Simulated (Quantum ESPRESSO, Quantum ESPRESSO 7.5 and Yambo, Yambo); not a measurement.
## Excitons of SnGeH2 (chair-type functionalised monolayer): kernels and approximations

Aim: follow the lowest exciton of SnGeH2 (chair-type functionalised monolayer) as the mesh is refined.

Method: PBE and many-body steps on it, plane waves, in Quantum ESPRESSO 7.5 and Yambo 5.3.0.

## Step 1: The starting structure

The cell holds 4 atoms: 1 Ge, 1 Sn and 2 H. Its edges and angles: a = 4.399 Å, b = 4.399 Å, c = 17.000 Å, α = 90.0°, β = 90.0°, γ = 120.0°. Vacuum lies along c.

The structure was relaxed with PBE. The runs that relaxed it are not among those shown.

## Step 2: Empty states on the mesh, 6×6×1 mesh, 103 bands

This step: Quantum ESPRESSO 7.5; DFT, PBE, plane waves, norm-conserving pseudopotentials.

The sums over transitions need many empty states on a uniform mesh; this step solves for them.

Input file pw.in:

```
&control
  calculation = 'nscf'
  prefix = 'x'
  outdir = 'o'
  pseudo_dir = 'pseudo'
/
&system
  ibrav = 0
  nat = 4
  ntyp = 3
  ecutwfc = 116.0
  nbnd = 103
  force_symmorphic = .true.
/
&electrons
  conv_thr = 1e-9
  electron_maxstep = 80
  diago_full_acc = .true.
  diago_thr_init = 5e-6
/
ATOMIC_SPECIES
  Ge 72.63 Ge.upf
  Sn 118.71 Sn.upf
  H 1.008 H.upf
CELL_PARAMETERS angstrom
  4.3994631088 -0.0000000002 0.0000000000
  -2.1997315542 3.8100468153 0.0000000000
  0.0000000000 0.0000000000 17.0000000000
ATOMIC_POSITIONS crystal
  Ge 0.3333333333 0.6666666667 0.5282999711
  Sn 0.6666666667 0.3333333333 0.4825458173
  H 0.3333333333 0.6666666667 0.6197186829
  H 0.6666666667 0.3333333333 0.3803472934
K_POINTS automatic
  6 6 1 0 0 0
```

On the command line:

```console
$ OMP_NUM_THREADS=1 mpirun -n 4 pw.x -nk 4 -in pw.in > pw.out
```

What it wrote:

```text
Program PWSCF v.7.5 starts

     This program is part of the open-source Quantum ESPRESSO suite
     for quantum simulation of materials; please cite
         "P. Giannozzi et al., J. Phys.:Condens. Matter 21 395502 (2009);
         "P. Giannozzi et al., J. Phys.:Condens. Matter 29 465901 (2017);
         "P. Giannozzi et al., J. Chem. Phys. 152 154105 (2020);
     in publications or presentations arising from this work. More details at

     Atomic positions and unit cell read from directory:
     o/x.save/

     Message from routine setup:
[...]
19.9153  20.1846  20.3558  20.3900  20.7186  20.8293  21.0119  21.2854
    21.4011  21.5648  22.3850  22.4591  22.6369  22.6944  22.9246  22.9823
    23.0546  23.3017  23.4304  23.9167  24.3283  24.3662  24.5935

          k =-0.0000-0.5774 0.0000 ( 40578 PWs)   bands (ev):

     [... further k-points ...]

     highest occupied, lowest unoccupied level (ev):    -2.0029   -1.3943

     XML data file, pseudopotentials, collected wavefunctions

=------------------------------------------------------------------------------=
   JOB DONE.
=------------------------------------------------------------------------------=
```

The job ended after 70 s (4 MPI ranks of Arm Neoverse V1, shared host; peak memory 2 GiB; 4.7 min of CPU time).

Numbers from this step:

```yaml
gap: 0.6086 eV
k_of_the_valence_top: 0, 0, 0
k_of_the_conduction_bottom: 0, 0, 0
least_direct_gap: 0.6086 eV
k_points_computed: 7
lowest_point_of_the_top_converged_band_above_the_valence_top: 26.22 eV
```

On this mesh the gap is 0.609 eV.

The density comes from a self-consistent run that is not shown.

## Step 3: Conversion and set-up

This step: Yambo 5.3.0; conversion and set-up on PBE, plane waves, norm-conserving pseudopotentials.

The states are converted to the many-body program's format and the q mesh is built.

On the command line:

```console
$ (cd o/x.save; p2y > p2y.log; mv SAVE ../..); yambo > setup.log
```

What it wrote:

```text
 Yambo, version 5.3.0

 [02] CORE Variables Setup
 =========================

  [02.01] Unit cells
  ==================

  Cell kind             :  HCP
  Atoms in the cell     :  Ge  Sn  H
  number of Ge atoms    :  1
  number of Sn atoms    :  1
  number of H  atoms    :  2

  List of atomic masses
  Mass of Ge    :  72.63000
  Mass of Sn    :  118.7100
  Mass of H     :  1.008000

  List of atomic coordinates    : [cc]
  Ge1       : -0.16373E-09   4.8000       16.972      order 1
  Sn1       :   4.15689   2.39998  15.50195  order 2
[...]
BZ  Q-points                                      :   36

 K/Q-points units:
 rlu = crystal or reduced units; cc = cartesian coordinates; iku = interal k-units

 Q [1]          [rlu]:  0.000000  0.000000  0.000000
 Q [2]          [rlu]:  0.57692E-17  0.16667       0.0000
 Q [3]          [rlu]:  0.11538E-16  0.33333       0.0000
 Q [4]          [rlu]: -0.17308E-16 -0.50000       0.0000
 Q [5]          [rlu]:  0.166667  0.166667  0.000000
 Q [6]          [rlu]:  0.166667  0.333333  0.000000
 Q [7]          [rlu]:  0.333333  0.333333  0.000000

  [03.01] X indexes
  =================

   [03.01.01] Sigma indexes
   ========================

 [06] Game Over & Game summary
```

## Step 4: Screening and self-energy, 6×6×1 mesh, 103 bands, screening to 74.8 eV

G0W0 replaces the xc potential by the self-energy, built once from these orbitals. Only a window of levels is corrected, while the sums run over the empty bands that the input names.

This step: G0W0 on PBE, plane waves, norm-conserving pseudopotentials.

Input file gw1.in:

```
HF_and_locXC
gw0
dyson
ppa
em1d
rim_cut
rim_w
RandQpts= 3000000
RandGvec= 100 RL
CUTGeo= "slab z"
RandGvecW= 9 RL
EXXRLvcs= 116 Ry
VXCRLvcs= 464 Ry
Chimod= "HARTREE"
% BndsRnXp
 1 | 103 |
%
NGsBlkXp= 5.5 Ry
% LongDrXp
 1 | 1 | 0 |
%
% GbndRnge
 1 | 103 |
%
DysSolver= "n"
ExtendOut
PPAPntXp= 27.21138 eV
% QPkrange
 1 | 7 | 21 | 24 |
%
```

On the command line:

```console
$ OMP_NUM_THREADS=1 mpirun -n 4 yambo -F gw1.in -J gw1 -C gw1 > gw1.log
```

What it wrote:

```text
 Yambo, version 5.3.0

 [02] CORE Variables Setup
 =========================

  [... cell, symmetries and grids as in the set-up ...]

  [02.05] Energies & Occupations
  ==============================

  [X] === General ===
  [X] Electronic Temperature                        :  0.000000  0.000000 [eV K]
  [X] Bosonic    Temperature                        :  0.000000  0.000000 [eV K]
  [X] Finite Temperature mode                       : no
  [X] El. density                                   :  0.16143E+24 [cm-3]
[...]
Sx RL components                                 :   40617

  QP @ state[ 1 ] K range                          :   1   7
  QP @ state[ 1 ] b range                          :  21  24
  GF energies kind                                 : Perdew, Burke & Ernzerhof(X)+Perdew, Burke & Ernzerhof(C)
  GF WF`s kind                                     : Perdew, Burke & Ernzerhof(X)+Perdew, Burke & Ernzerhof(C)
  Xs energies kind                                 : Perdew, Burke & Ernzerhof(X)+Perdew, Burke & Ernzerhof(C)
  Xs WF`s kind                                     : Perdew, Burke & Ernzerhof(X)+Perdew, Burke & Ernzerhof(C)

 [14] Game Over & Game summary
```

This step gave:

```
G0W0 gap on the mesh                         : 1.401 eV
starting gap on the mesh                     : 0.6086 eV
k of the valence top                         : 0, 0, 0
k of the conduction bottom                   : 0, 0, 0
least direct G0W0 gap on the computed points : 1.401 eV
```

The gap on the mesh goes from 0.61 eV to 1.40 eV, a correction of +0.79 eV.

The gap opens by 0.792 eV; the next steps shift the empty bands rigidly by 0.792 eV.

## Step 5: Excitons

Light makes an electron and a hole together. The Bethe-Salpeter equation adds their screened attraction and their exchange, in a window of bands around the gap.

This step: Bethe-Salpeter equation on PBE with a scissors shift, plane waves, norm-conserving pseudopotentials.

Input file bse2.in:

```
optics
bss
bse
em1s
dipoles
rim_cut
rim_w
RandQpts= 3000000
RandGvec= 100 RL
CUTGeo= "slab z"
RandGvecW= 9 RL
Chimod= "HARTREE"
BSKmod= "SEX"
BSEmod= "resonant"
BSSmod= "d"
BSENGexx= 30 Ry
BSENGBlk= 5.5 Ry
% BSEQptR
 1 | 1 |
%
% BSEBands
 21 | 28 |
%
% BEnRange
 0 | 6 | eV
%
% BDmRange
 0.1 | 0.1 | eV
%
BEnSteps= 121
% BLongDir
 1 | 0 | 0 |
%
% BndsRnXs
 1 | 60 |
%
NGsBlkXs= 5.5 Ry
% LongDrXs
 1 | 1 | 0 |
%
% KfnQP_E
 0.792 | 1.0 | 1.0 |
%
WRbsWF
```

On the command line:

```console
$ OMP_NUM_THREADS=1 mpirun -n 4 yambo -F bse2.in -J bse2 -C bse2 > bse2.log
```

What it wrote:

```text
 Yambo, version 5.3.0

 [02] CORE Variables Setup
 =========================

  [... cell, symmetries and grids as in the set-up ...]

  [02.05] Energies & Occupations
  ==============================

  [X] === General ===
  [X] Electronic Temperature                        :  0.000000  0.000000 [eV K]
  [X] Bosonic    Temperature                        :  0.000000  0.000000 [eV K]
  [X] Finite Temperature mode                       : no
  [X] El. density                                   :  0.16143E+24 [cm-3]
  [X] Fermi Level                                   : -2.002869 [eV]

  [X] === Gaps and Widths ===
  [X] Conduction Band Min                           :  0.608571 [eV]
  [X] Valence Band Max                              :  0.000000 [eV]
  [X] Filled Bands                                  :  23
  [X] Empty Bands                                   :   24  103
  [X] Direct Gap                                    :  0.608571 [eV]
  [X] Direct Gap localized at k                     :  1
  [X] Indirect Gap                                  :  0.608571 [eV]
  [X] Indirect Gap between kpts                     :  1  1
  [X] Last valence band width                       :  2.590794 [eV]
  [X] 1st conduction band width                     :  3.585725 [eV]

 [03] Transferred momenta grid and indexing
 ==========================================

 [BZ sampling] Q-grid is User defined and/or read from the database

 IBZ Q-points                                      :   7
 BZ  Q-points                                      :   36

 K/Q-points units:
 rlu = crystal or reduced units; cc = cartesian coordinates; iku = interal k-units

 Q [1]          [rlu]:  0.000000  0.000000  0.000000
 Q [2]          [rlu]:  0.57692E-17  0.16667       0.0000
 Q [3]          [rlu]:  0.11538E-16  0.33333       0.0000
 Q [4]          [rlu]: -0.17308E-16 -0.50000       0.0000
 Q [5]          [rlu]:  0.166667  0.166667  0.000000
 Q [6]          [rlu]:  0.166667  0.333333  0.000000
 Q [7]          [rlu]:  0.333333  0.333333  0.000000

  [03.01] X + BSE indexes
  =======================

   [03.01.01] Sigma indexes
   ========================

 [04] Coloumb potential Random Integration (RIM)
 ===============================================

 Performing RIM of v_slab

  [04.01] RIM initialization
  ==========================

  * Diagonal components only detected *

  8 x (sBL volume)        :  0.028665 [a.u.]
  sBZ random points       :  3000000
  Points outside the sBZ  :  24001124
  RL volume               :  0.128992 [a.u.]
  Integrated volume       :  0.128986 [a.u.]

  [04.02] RIM integrals
  =====================

  Gamma point sphere radius             :  0.034151 [a.u.]
  Points outside the sphere             :  2398760
  [Int_sBZ(q=0) 1/q^2]*(Vol_sBZ)^(-1/3) =:  7.485647
                                 should be <:  7.795600

  Summary of Coulomb integrals for non-metallic bands |Q|[au] RIM/Bare

  Q [1] 0.100000E-4 0.960240 * Q [2] 0.145445 0.995670
  Q [5] 0.251919 1.023841 * Q [3] 0.290890 1.022956
  Q [6] 0.384812 1.017342 * Q [4] 0.436336 1.014699
  Q [7] 0.503837 1.011157
  Non-periodic chartesian directions : none
  Optical renormalization            :  32.12534 [au]
  Polarizability dimension           : length

 [05] Coloumb potential CutOffslab
 =================================

 Cut directionsZ
 Slab Cutoff:Z
 Symmetry test passed : yes

 [06] External/Internal QP corrections
 =====================================

 [QP_apply] Action to be applied: USER defined scissor

  [06.01]  QP corrections report
  ==============================

  [K+QP] === General ===
  [K+QP] Electronic Temperature                     :  0.000000  0.000000 [eV K]
  [K+QP] Bosonic    Temperature                     :  0.000000  0.000000 [eV K]
  [K+QP] Finite Temperature mode                    : no
  [K+QP] El. density                                :  0.16143E+24 [cm-3]
  [K+QP] Fermi Level                                :  0.000000 [eV]

  [K+QP] === Gaps and Widths ===
[...]
[WARNING] [r,Vnl^pseudo] included in position and velocity dipoles.

  [WARNING] In case H contains other non local terms, these are neglected

 [08] Static Dielectric Matrix
 =============================

 [WR./bse2//ndb.em1s]------------------------------------------------------------
  Brillouin Zone Q/K grids (IBZ/BZ)                :    7   36    7   36
  RL vectors                                       :   46117 [WF]
  Coulomb cutoff potential                         : slab z
  Electronic Temperature                           :  0.000000 [K]
  Bosonic    Temperature                           :  0.000000 [K]
  Static diel. fun.  energies                      : Perdew, Burke & Ernzerhof(X)+Perdew, Burke & Ernzerhof(C)
  wavefunctions                                    : Perdew, Burke & Ernzerhof(X)+Perdew, Burke & Ernzerhof(C)
  Global Gauge                                     : length
  X matrix size                                    :   499
  X band range                                     :    1   60
  X e/h energy range                               : -1.000000 -1.000000 [eV]
  X Time ordering                                  : T
  X Hxc Kernel                                     : HARTREE
  X Drude frequency                                :  0.000000  0.000000
  X poles                                          :  100.0000 [o/o]
  RL vectors in the sum                            :   46117
  [r,Vnl] included                                 : yes
  Field direction                                  :  0.707107E-5  0.707107E-5   0.00000
  BZ energy Double Grid                            : no
  BZ energy DbGd points                            : 0
  BZ Q point size factor                           : -1.000000
  X Optical Averaged directions                    : none

 [09] Bethe Salpeter Equation driver
 ===================================

 [WARNING] Coulomb cutoff at q=0. Default/Suggested Lkind= bar

  [09.01] Bethe Salpeter Equation @q1
  ===================================

   [09.01.01] Transition pre-analysis @q1
   ======================================

   [09.01.02] Transition Groups build-up @q1
   =========================================

   [BSK] Transition groups (total):  14
   [BSK] Size (resonant):   540
   [BSK]         (total):   540
   [BSK] N. of matrices :  1

   [09.01.03] Loading Dipoles @q1
   ==============================

   [09.01.04] Independent Particles properties @q1
   ===============================================

   Optical renormalization       :  32.12534 [a.u.]
   Polarizability dimension      : length

   ==========================================================

   [BSE] Exchange components :   5367
   [BSE] Correlation components :   499  1119

    [09.01.05.01] RIM-W interpolation
    =================================

    [WARNING] RIM-W works only for 2D semiconductors with slab cutoff
    Found compatible q grid: 2D
    q_min[ 1 ]:  0.16667      0.57511E-12   0.0000     [rlu]
     0.166667  0.083333  0.000000 [iku]
    q_min[ 2 ]:  0.57692E-17  0.16667       0.0000     [rlu]
     0.87488E-11  0.16667       0.0000     [iku]
    G-vectors :   9
    G-vectors loaded:   61
    Number of interpolated frequencies:  1

    Evaluating coefficients q = 0

    [09.01.05.02] RIM-W integrals
    =============================

    8 x (sBL volume)        :  0.028665 [a.u.]
    sBZ random points       :  3000000
    Points outside the sBZ  :  24001124
    RL volume               :  0.128992 [a.u.]
    Integrated volume       :  0.128986 [a.u.]

    [09.01.05.03] RIM integrals
    ===========================

    Comparison between head Wc = W - v averages: < Wc > [au] RIM-W/RIM

     < -Wc [Q = 1] > 0.412424E-1 0.194967E-3 * < -Wc [Q = 2] > 0.003721 0.003561
     < -Wc [Q = 3] > 0.636529E-3 0.619599E-3 * < -Wc [Q = 4] > 0.206753E-3 0.203611E-3
     < -Wc [Q = 5] > 0.951821E-3 0.924215E-3 * < -Wc [Q = 6] > 0.300902E-3 0.296736E-3
     < -Wc [Q = 7] > 0.141167E-3 0.140182E-3

    Comparison between head Wc = W - v averages: < Wc > [au] RIM-W/RIM

     < -Wc [G = 1,G`=0] > 0.412424E-1 0.194967E-3 * < -Wc [G = 2,G`=0] >-0.001548 0.000000
     < -Wc [G = 3,G`=0] >-0.001548 0.000000 * < -Wc [G = 4,G`=0] > 0.941114E-4  0.00000
     < -Wc [G = 5,G`=0] > 0.941216E-4  0.00000 * < -Wc [G = 6,G`=0] >-0.224529E-4  0.00000
     < -Wc [G = 7,G`=0] >-0.224636E-4  0.00000 * < -Wc [G = 8,G`=0] > 0.781371E-6  0.00000
     < -Wc [G = 9,G`=0] > 0.782140E-6  0.00000

    [09.01.05.04] Screened interaction header I/O
    =============================================

    [09.01.05.05] Main kernel loop
    ==============================

    [09.01.05.06] Wave-Function Phases
    ==================================

    [BSE] WF phases found       :  76.78571 [o/o]

   [09.01.06] BSE solver(s) @q1
   ============================

   [09.01.07] Diago Solver @q1
   ===========================

 [12] Game Over & Game summary
```

Numbers from this step:

- transitions in the window: 540
- direct gap of the transition levels: 1.401 eV
- lowest state: 0.8939 eV
- first strong exciton (over a fiftieth of the strongest listed): 0.8939 eV
- binding of the lowest state below the direct gap: 0.5067 eV

The lowest state lies at 0.894 eV, 0.507 eV under the direct gap.

Lines within 3 meV are set at the lowest of them, and the highest group, which the list may cut short, is left out. Lines of the exciton spectrum (strongest = 100):

```csv
position (eV),lines merged,"strength, relative"
0.894,2,100
2.647,2,27
2.704,1,0.0
2.733,1,0.0
2.765,2,0.0
3.129,1,0.0
3.133,2,13
3.178,1,0.0
3.259,3,0.0
3.418,3,0.2
4.064,1,0.0
4.069,3,0.2
```

The Im polarisability of the sheet has structure finer than the step of the table below, so its rows give means over 0.25 eV, whole bins alone (the curve runs from 0 to 6 eV). Peaks (eV: height): BSE 0.900: 170, 2.650: 47.1; no electron-hole interaction 1.400: 155, 3.250: 35.1, 3.750: 34.8.

Sheet polarisability (bohr); field along x; broadening 0.1 eV; transition window only. Limits: finite bands, cutoff and mesh; no spin-orbit coupling; exciton not shown settled in the k mesh. Im polarisability of the sheet against photon energy; means over each step:

```csv
photon energy (eV),BSE,no electron-hole interaction
0.25,4.32,1.25
0.50,11.7,2.02
0.75,71.0,3.82
1.00,91.1,10.2
1.25,14.6,60.8
1.50,5.22,85.5
1.75,3.08,13.8
2.00,2.73,4.79
2.25,4.29,2.72
2.50,19.7,2.20
2.75,27.0,2.72
3.00,14.5,7.46
3.25,13.2,25.4
3.50,3.16,13.1
3.75,1.84,28.6
4.00,3.98,10.6
4.25,2.97,3.08
4.50,2.08,4.33
4.75,3.15,3.19
5.00,1.76,2.55
5.25,3.43,4.22
5.50,2.62,2.20
5.75,2.36,4.86
```

(Part 1 of 4 ends here.)

[Paths, hosts, dates, memory and timing lines, banners, echoed tables and standing remarks are left out of the program output.]

[Logs are printed without paths, hosts, clocks, repeated set-up lines and the standing remarks that a program may print on its own settings, such as how far it seeks lower states.]

[Runs of the session that timed out or met a known fault of the program may be left out.]

[Hosts, paths, dates, database ids (printed as entryN), source tags and the programs' standing remarks are cut or masked in the printed files.]
